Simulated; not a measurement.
# CdPbS3 (model cell, started as cubic perovskite with Pb in the octahedra): a soft mode frozen in, part 2 of 3

Wanted: the energy along a soft mode of CdPbS3 (model cell, started as cubic perovskite with Pb in the octahedra) and the structure at the end.

DFT r2SCAN, scalar-relativistic, plane waves, PAW; PAW set soft_1.

So far, highest frequency on the path or at a solved wavevector (cm⁻¹): step 2 (phonons on a q mesh) 361. Also lowest frequency on the path (cm⁻¹): step 2 -202.

The structure was built from a prototype and need not be the compound's stable phase.

**4. The mode frozen in, largest atomic shift 0.6 Å**

The atoms are moved along the unstable eigenvector, the largest shift by 0.6 Å, with the cell fixed.

Input file input.yaml:

```yaml
crystal:
  lattice:
    - [5.1126616353, 5.1126616353, 0.0]
    - [5.1126616353, 0.0, 5.1126616353]
    - [5.1126616353, 0.0, -5.1126616353]
  atoms:
    - { symbol: Cd, position: [0.0, 0.0, 0.0] }
    - { symbol: Cd, position: [0.0, 0.5, 0.5] }
    - { symbol: Pb, position: [0.5, 0.25, 0.75] }
    - { symbol: Pb, position: [0.5, 0.75, 0.25] }
    - { symbol: S, position: [0.4170169867, 0.5, 0.5] }
    - { symbol: S, position: [0.5829830133, 0.0, 0.0] }
    - { symbol: S, position: [0.0, 0.0829830133, 0.5] }
    - { symbol: S, position: [0.0, 0.4170169867, 0.0] }
    - { symbol: S, position: [0.5829830133, -0.0829830133, 0.5] }
    - { symbol: S, position: [0.4170169867, 0.5829830133, 0.0] }
kpoints:
  mp_grid: { grid: [8, 8, 8] }
hamiltonian:
  xc: r2scan
  pseudopotentials: { kind: paw, paw: { folder: soft_1 } }
scf:
  occupations: { method: methfessel_paxton, width: 0.2 }
output:
  forces: true
  stress: true
  eigenvalues: true
```

Run with:

```console
$ dft run input.yaml --threads 4 --pin off --max-ram 16384MiB --backend cpu --events-out ev --progress --plain --runs-dir out
```

Numbers of over 12 decimals in the logs are rounded to 6 here.

What it wrote:

```text
[...]
Crystal: 10 atoms, lattice volume = 267.283 Å³
Basis set: ecut = 500 eV, 6855 PW (Γ), exchange–correlation on 216×216×216 points (64 copies of the dense FFT grid, shifted against one another)
Bands: 63, of which v1, the nominal top of the filled ones, is band 52 counted from 1 (51 counted from 0)
Symmetry: 12 space group operations
[...]
k-points: 65 of 512
[...]
k-point 0: bands = [... 48 lower, 5.0317, 5.0317, 5.2054, 5.6314, 5.6314, 6.7257, 7.0189, 9.3027, ... 7 higher]
  k-point 1: bands = [... 48 lower, 5.1086, 5.1086, 5.5297, 5.5687, 5.5687, 6.7830, 7.0530, 8.7063, ... 7 higher]
  k-point 2: bands = [... 48 lower, 5.0904, 5.0904, 5.4442, 5.4442, 5.8596, 6.9009, 7.2175, 7.9550, ... 7 higher]
  k-point 64: bands = [... 48 lower, 4.8698, 5.0426, 5.0910, 5.3218, 6.6301, 6.8355, 7.3992, 7.5978, ... 7 higher]
[key lines of the parts left out:]
SCF converged after 9 iterations
Free energy (F): -45816.435624 eV
Fermi energy:    5.585001 eV
P = ⅓ Tr σ = -3.7120 GPa (-37.120 kbar)
```

Wall time 43 s (4 threads of Arm Neoverse V1, shared host); peak memory 1.9 GiB; 2.9 min of CPU time.

Numbers from this step:

```yaml
pressure: -3.712 GPa
energy_from_the_undistorted_cell: -357.7 meV/atom
```

The energy, extrapolated to zero smearing, is -357.65 meV/atom against the undistorted cell.

The run ends at a pressure of -3.71 GPa, with forces up to 1.4 eV/Å.

**5. Energy along the mode, all amplitudes (two of the runs are shown above)**

An imaginary frequency means negative curvature, so the energy should fall and then rise again as anharmonic terms take over.

Numbers from this step:

```yaml
depth_at_the_lowest_point_sampled: 357.7 meV/atom
largest_atomic_shift_at_that_point: 0.6 Å
```

Energy from the parent against largest atomic shift:

```csv
largest atomic shift (Å),energy from the parent (meV/atom)
0.000,0
0.040,-2.07
0.080,-8.26
0.140,-25.2
0.220,-61.6
0.320,-126
0.450,-230
0.600,-358
```

Displacement at unit largest shift by atom:

```csv
atom,x (Å),y (Å),z (Å),size
Cd1,0.000,0.000,0.000,0.000
Cd2,0.000,0.000,0.000,0.000
Pb3,0.000,0.000,0.000,0.000
Pb4,0.000,0.000,0.000,0.000
S5,-0.707,-0.707,0.000,1.000
S6,0.707,0.707,0.000,1.000
S7,0.707,0.000,0.707,1.000
S8,-0.707,0.000,-0.707,1.000
S9,0.000,0.707,-0.707,1.000
S10,0.000,-0.707,0.707,1.000
```

The lowest of the steps tried is the last one, at 0.6 Å, 358 meV/atom below the parent; the bottom of the well need not coincide with a step.

**6. Relaxation from the frozen mode**

Starting from the lowest point found, all atoms and the cell are let go, so that strain and other modes of the same symmetry can join in.

Edit input.yaml of step 4 so:

```diff
@@ -27 +27,6 @@
   eigenvalues: true
+relax:
+  adjacent_minimum: "off"
+  f_tol: 0.002
+  max_steps: 120
+  cell: { stress_tol: 0.03 }
```

What it wrote:

```text
[...]
Crystal: 10 atoms, lattice volume = 267.283 Å³
Basis set: ecut = 500 eV, 6855 PW (Γ), exchange–correlation on 216×216×216 points (64 copies of the dense FFT grid, shifted against one another)
Bands: 63, of which v1, the nominal top of the filled ones, is band 52 counted from 1 (51 counted from 0)
Symmetry: 12 space group operations
[...]
k-points: 65 of 512
[...]
SCF iter   1: F=—  HF=-45818.316895 eV  |F-HF|=—  |Δ(HF+E_count)|=         —  Δρ=4.61e-2  dr2=7.42e0  dr2_τ=3.85e-2  ethr=3.10e-3  ⟨swp⟩=9.4  Hψ=18465  notcnv=0
[...]
SCF iter   9: F=-45816.435624 eV  HF=-45816.435624 eV  |F-HF|=5.81e-8  |Δ(HF+E_count)|=   5.83e-7  S|Δr|=    0.00e0  Δρ=5.38e-6  dr2=8.61e-8  dr2_τ=4.26e-9  ethr=9.62e-11  ⟨swp⟩=15.0  Hψ=27319  notcnv=0
SCF 1 converged in 9 iterations: F = -45816.435624 eV  dr2 = 8.61e-8
[...]
relax step   1: F+E_penalty+E_count = -45816.43562368 eV  Δ(F+E_penalty+E_count) = +0.000e0 eV  max|allowed force component| = 9.894e-1 eV/Å  Δτ_max = 0.0000 Å  P = -3.712 GPa  Ω = 267.283 Å³  (9 SCF iters, dr2 threshold 1.00e-7 eV, accepted)
Crystal: 10 atoms, lattice volume = 254.300 Å³
Basis set: ecut = 500 eV, 6423 PW (Γ), exchange–correlation on 216×216×216 points (64 copies of the dense FFT grid, shifted against one another)
[...]
SCF iter   8: F=-45818.298828 eV  HF=-45818.298828 eV  |F-HF|=2.04e-7  |Δ(HF+E_count)|=   1.28e-6  S|Δr|=    0.00e0  Δρ=1.25e-5  dr2=7.86e-7  dr2_τ=1.44e-8  ethr=9.62e-10  ⟨swp⟩=11.3  Hψ=24099  notcnv=0
SCF 2 converged in 8 iterations: F = -45818.298828 eV  dr2 = 7.86e-7
relax step   2: F+E_penalty+E_count = -45818.29882819 eV  Δ(F+E_penalty+E_count) = -1.863e0 eV  max|allowed force component| = 8.351e-1 eV/Å  Δτ_max = 0.1950 Å  P = -2.783 GPa  Ω = 254.300 Å³  energy of the carried Pulay correction = +2.513e-3 eV  (8 SCF iters, dr2 threshold 1.00e-6 eV, accepted)
Crystal: 10 atoms, lattice volume = 242.659 Å³
Basis set: ecut = 500 eV, 6141 PW (Γ), exchange–correlation on 216×216×216 points (64 copies of the dense FFT grid, shifted against one another)
[...]
SCF iter   8: F=-45819.369642 eV  HF=-45819.369642 eV  |F-HF|=2.29e-8  |Δ(HF+E_count)|=   1.51e-7  S|Δr|=    0.00e0  Δρ=1.09e-5  dr2=4.55e-7  dr2_τ=9.22e-9  ethr=9.62e-10  ⟨swp⟩=12.2  Hψ=21905  notcnv=0
the search or the solves at the SCF's close seem to have found levels that the self-consistency loop had missed (the run counts 1). By its estimate they hold under 1e-12 electrons; where the run keeps them, the occupations were computed again with them
SCF 3 converged in 8 iterations: F = -45819.369642 eV  dr2 = 4.55e-7
relax step   3: F+E_penalty+E_count = -45819.36964221 eV  Δ(F+E_penalty+E_count) = -1.071e0 eV  max|allowed force component| = 1.380e-1 eV/Å  Δτ_max = 0.1950 Å  P = +0.070 GPa  Ω = 242.659 Å³  energy of the carried Pulay correction = +4.875e-3 eV  (8 SCF iters, dr2 threshold 1.00e-6 eV, accepted)
[...]
relax step   4: F+E_penalty+E_count = -45819.38248990 eV  Δ(F+E_penalty+E_count) = -1.285e-2 eV  max|allowed force component| = 3.117e-2 eV/Å  Δτ_max = 0.0299 Å  P = +0.388 GPa  Ω = 242.318 Å³  energy of the carried Pulay correction = +4.946e-3 eV  (6 SCF iters, dr2 threshold 1.00e-6 eV, accepted)
[...]
relax step   5: F+E_penalty+E_count = -45819.38461313 eV  Δ(F+E_penalty+E_count) = -2.123e-3 eV  max|allowed force component| = 1.089e-2 eV/Å  Δτ_max = 0.0046 Å  P = +0.039 GPa  Ω = 243.263 Å³  energy of the carried Pulay correction = +4.750e-3 eV  (6 SCF iters, dr2 threshold 6.53e-7 eV, accepted)
[...]
relax step   6: F+E_penalty+E_count = -45819.38469819 eV  Δ(F+E_penalty+E_count) = -8.506e-5 eV  max|allowed force component| = 4.523e-4 eV/Å  Δτ_max = 0.0023 Å  P = +0.010 GPa  Ω = 243.434 Å³  energy of the carried Pulay correction = +4.715e-3 eV  (6 SCF iters, dr2 threshold 8.11e-9 eV, accepted)
[...]
SCF iter   7: F=-45819.380314 eV  HF=-45819.380314 eV  |F-HF|=7.28e-12  |Δ(HF+E_count)|=  2.18e-11  S|Δr|=    0.00e0  Δρ=4.04e-8  dr2=7.59e-12  dr2_τ=3.24e-13  ethr=1.00e-12  ⟨swp⟩=7.7  Hψ=17646  notcnv=0
SCF 7 converged in 7 iterations: F = -45819.380314 eV  dr2 = 7.59e-12
relax step   7: F+E_penalty+E_count = -45819.38031371 eV  Δ(F+E_penalty+E_count) = +4.384e-3 eV  max|allowed force component| = 6.114e-4 eV/Å  Δτ_max = 0.0000 Å  P = +0.005 GPa  Ω = 243.434 Å³  stress off target by 1.40e-2 GPa  SCF on the basis re-selected at this cell (its energy is not comparable with the rows above)  (7 SCF iters)
basis re-selected at this cell: Δ(F+E_penalty+E_count) = +4.384e-3 eV, ΔP = -0.005 GPa vs the last step (what re-selecting the basis moved, of the pressure what is left beyond the Pulay correction that the steps carried, after the strain that the cell walked since its last selection, with what the two solves' SCF thresholds leave and, on support functions, any second-order correction that the steps lacked; it is no m [...]
SCF converged after 7 iterations
[...]
Free energy (F): -45819.380314 eV
[...]
Internal energy: -45819.411145 eV  (E = F + TS)
E sigma→0 (E₀):  -45819.388022 eV
Entropy (-TS):   0.030831 eV (3.083 meV/atom)
Fermi energy:    6.577014 eV
Step filling:    the computed levels leave a gap of 0.0340 eV = 0.2 smearing widths at the electron count; against every level under it full and every level over it empty, smearing changes F+E_penalty+E_count by +9.852 meV and its σ→0 estimate by +2.144 meV
[...]
--- Forces (eV/Å), atoms counted from 1 ---
  atom   1  Cd     0.00000000     0.00000000     0.00000000
  atom   2  Cd    -0.00000000    -0.00000000    -0.00000000
  atom   3  Pb    -0.00000000     0.00000000    -0.00000000
  atom   4  Pb     0.00000000    -0.00000000    -0.00000000
  atom   5  S      0.00061140     0.00061140     0.00000000
  atom   6  S     -0.00061140    -0.00061140    -0.00000000
  atom   7  S     -0.00061140     0.00000000    -0.00061140
  atom   8  S      0.00061140    -0.00000000     0.00061140
  atom   9  S      0.00000000    -0.00061140     0.00061140
  atom  10  S     -0.00000000     0.00061140    -0.00061140
  max |Σ_I F_I| component: 1.25e-17 eV/Å
--- Stress (GPa, compression-positive) ---
        0.004957      -0.004499      -0.004499
       -0.004499       0.004957       0.004499
       -0.004499       0.004499       0.004957
  P = ⅓ Tr σ = 0.0050 GPa (0.050 kbar)
--- Band table (eV; the first three rows and the last of 65) ---
  k-point 0: bands = [... 48 lower, 6.3285, 6.3285, 6.3373, 6.3373, 6.6429, 9.4507, 9.5703, 10.3013, ... 7 higher]
  k-point 1: bands = [... 48 lower, 6.2533, 6.2533, 6.4232, 6.4232, 6.7453, 8.9488, 9.9553, 10.2551, ... 7 higher]
  k-point 2: bands = [... 48 lower, 6.2257, 6.2257, 6.3874, 6.3874, 6.8178, 8.2849, 10.2784, 10.3089, ... 7 higher]
  k-point 64: bands = [... 48 lower, 5.8261, 6.0643, 6.0762, 6.2718, 7.4564, 7.5565, 10.2260, 10.4710, ... 7 higher]
--- Relaxed structure (6 steps of the walk, 6 accepted, 1 SCFs on fresh bases) ---
  F+E_penalty+E_count = -45819.38031371 eV   max|allowed force component| = 6.114e-4 eV/Å   (the final SCF, on the basis selected at the relaxed cell)
  cell:  # Å, volume = 243.4342 Å³
    - [4.898009, 4.898009, 3.469446951953614e-17]
    - [4.898009, 2.0816681711721685e-17, 4.898009]
    - [5.015039, -0.117030, -5.015039]
  atoms:
    - { symbol: Cd, position: [0, -1.083637740301161e-18, -5.365173156481291e-19] }
    - { symbol: Cd, position: [6.776263578034403e-19, 0.5, 0.5] }
    - { symbol: Pb, position: [0.5, 0.25, 0.75] }
    - { symbol: Pb, position: [0.5, 0.750000, 0.250000] }
    - { symbol: S, position: [0.359267, 0.500000, 0.500000] }
    - { symbol: S, position: [0.640733, -3.1813675759392553e-19, 3.0362738396492553e-19] }
    - { symbol: S, position: [0.0, 0.140733, 0.500000] }
    - { symbol: S, position: [2.6020852139652106e-18, 0.359267, 0.0] }
    - { symbol: S, position: [0.640733, -0.140733, 0.5] }
    - { symbol: S, position: [0.359267, 0.640733, -5.551115123125783e-17] }
```

Wall time 4.6 min (4 threads); peak memory 1.9 GiB.

Step by step:

```csv
step,energy less that of the first step (eV),largest force component (eV/Å),pressure (GPa),volume (Å³)
1,0.0000,0.9894,-3.71,267.28
2,-1.8632,0.8351,-2.78,254.30
3,-2.9340,0.1380,0.07,242.66
4,-2.9469,0.0312,0.39,242.32
5,-2.9490,0.0109,0.04,243.26
6,-2.9491,0.0005,0.01,243.43
7*,-2.9447,0.0006,0.00,243.43
```

Relaxation steps marked * repeat the geometry before them on a plane-wave basis chosen anew for their cell, so energy and pressure can jump there.

Forces are held to the 12 operations that the run works with; a distortion that breaks them can't arise in this run.

```csv
"conventional cell, symmetrised",before,after,change
a (Å),7.230,6.927,-4.2 %
b (Å),7.230,6.927,-4.2 %
c (Å),17.711,17.575,-0.8 %
volume (Å³/atom),26.73,24.34,-8.9 %
```

The atoms that moved most (Å, as changes of fractional coordinates times the final cell):

```csv
atom,dx,dy,dz,length
S5,-0.283,-0.283,0.000,0.400
S9,0.000,0.283,-0.283,0.400
S6,0.283,0.283,0.000,0.400
S8,-0.283,0.000,-0.283,0.400
S10,0.000,-0.283,0.283,0.400
S7,0.283,0.000,0.283,0.400
```

This step gave:

| Quantity | Value |
| --- | --- |
| pressure | 0.004957 GPa |
| volume per atom | 24.34 Å³ |

The distorted start has space group R-3c; the relaxation ends in R-3c.

**7. The new phase in its own primitive cell**

The relaxed structure is symmetrised, reduced to its primitive cell and relaxed tightly, as its phonons need.

Input file input.yaml:

```yaml
crystal:
  lattice:
    - [3.463415688, 1.9996039798, 5.8584361082]
    - [-3.463415688, 1.9996039798, 5.8584361082]
    - [0.0, -3.9992079596, 5.8584361082]
  atoms:
    - { symbol: Cd, position: [0.75, 0.75, 0.75] }
    - { symbol: Cd, position: [0.25, 0.25, 0.25] }
    - { symbol: Pb, position: [0.5, 0.5, 0.5] }
    - { symbol: Pb, position: [0.0, 0.0, 0.0] }
    - { symbol: S, position: [0.6092674148, 0.25, 0.8907325852] }
    - { symbol: S, position: [0.3907325852, 0.75, 0.1092674148] }
    - { symbol: S, position: [0.8907325852, 0.6092674148, 0.25] }
    - { symbol: S, position: [0.1092674148, 0.3907325852, 0.75] }
    - { symbol: S, position: [0.25, 0.8907325852, 0.6092674148] }
    - { symbol: S, position: [0.75, 0.1092674148, 0.3907325852] }
kpoints:
  mp_grid: { grid: [6, 6, 6] }
hamiltonian:
  xc: r2scan
  pseudopotentials: { kind: paw, paw: { folder: soft_1 } }
scf:
  occupations: { method: methfessel_paxton, width: 0.2 }
output:
  forces: true
  stress: true
  eigenvalues: true
relax:
  adjacent_minimum: "off"
  f_tol: 0.001
  max_steps: 60
  cell: { stress_tol: 0.01 }
```

What it wrote:

```text
[...]
Crystal: 10 atoms, lattice volume = 243.434 Å³
Basis set: ecut = 500 eV, 6165 PW (Γ), exchange–correlation on 216×216×216 points (64 copies of the dense FFT grid, shifted against one another)
Bands: 63, of which v1, the nominal top of the filled ones, is band 52 counted from 1 (51 counted from 0)
Symmetry: 12 space group operations
[...]
k-points: 32 of 216
[...]
- { symbol: Pb, position: [0.500000, 0.500000, 0.500000] }
    - { symbol: Pb, position: [0, 0, 0] }
    - { symbol: S, position: [0.609317, 0.250000, 0.890683] }
    - { symbol: S, position: [0.390683, 0.750000, 0.109317] }
    - { symbol: S, position: [0.890683, 0.609317, 0.250000] }
    - { symbol: S, position: [0.109317, 0.390683, 0.750000] }
    - { symbol: S, position: [0.250000, 0.890683, 0.609317] }
    - { symbol: S, position: [0.75, 0.109317, 0.390683] }
[key lines of the parts left out:]
SCF converged after 5 iterations
Free energy (F): -45819.380254 eV
Fermi energy:    6.567563 eV
P = ⅓ Tr σ = -0.0085 GPa (-0.085 kbar)
```

The job ended after 62 s (4 threads; peak memory 1.5 GiB).

Little changed from the start: no atom moved by 0.005 Å and no cell edge by 0.1 %.

Numbers from this step:

```
pressure           : -0.008531 GPa
volume per atom    : 24.35 Å³
gap on the k-mesh  : 0.07833 eV
direct gap on mesh : 0.1524 eV
```

The largest force component left is 0.58 meV/Å and the pressure is -0.009 GPa, within the tolerances set. The cell now holds 24.35 Å³/atom.

(Part 2 of 3 ends here.)

[Logs are printed without paths, hosts, clocks, repeated set-up lines and the standing remarks that a program may print on its own settings, such as how far it seeks lower states.]

[Hosts, paths, dates, database ids (printed as entryN), source tags and the programs' standing remarks are cut or masked in the printed files.]
